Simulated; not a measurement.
```json
{"subject": "A hypothetical structure for Zn5Pb", "lattice_ang": [[3.0626, -0.0, 0.0], [-1.5313, 2.6523, -0.0], [0.0, 0.0, 13.1534]], "atoms": [["Pb", 1.0, 0.0, 1.0], ["Zn", 0.6667, 0.3333, 0.2049], ["Zn", 1.0, 0.0, 0.3528], ["Zn", 0.6667, 0.3333, 0.5], ["Zn", 1.0, 0.0, 0.6472], ["Zn", 0.6667, 0.3333, 0.7951]], "method": "DFT, PBEsol, plane-wave PAW, files of the set soft_1, scalar-relativistic, no spin, cell and ions relaxed at zero pressure; PAW set soft_1", "program": "unnamed code", "settings": "cutoff 420 eV, 10×10×2 k-mesh, Fermi-Dirac occupations, smearing width 0.05 eV, PAW set soft 1", "cost": "1 run, 40 s in all on 4 threads of Arm Neoverse V1, shared host (the runs of this entry)", "notes": "Spin-orbit coupling is left out, which can matter for elements this heavy.", "results": {"space_group_relaxed": "P-6m2", "conventional_cell": "a = 3.063, b = 3.063, c = 13.153 Å; α = 90.0°, β = 90.0°, γ = 120.0°", "volume_per_atom": "17.81 Å³ (guess 20.74)"}}
```

[Logs are printed without paths, hosts, clocks, repeated set-up lines and the standing remarks that a program may print on its own settings, such as how far it seeks lower states.]

[Hosts, paths, dates, database ids (printed as entryN), source tags and the programs' standing remarks are cut or masked in the printed files.]
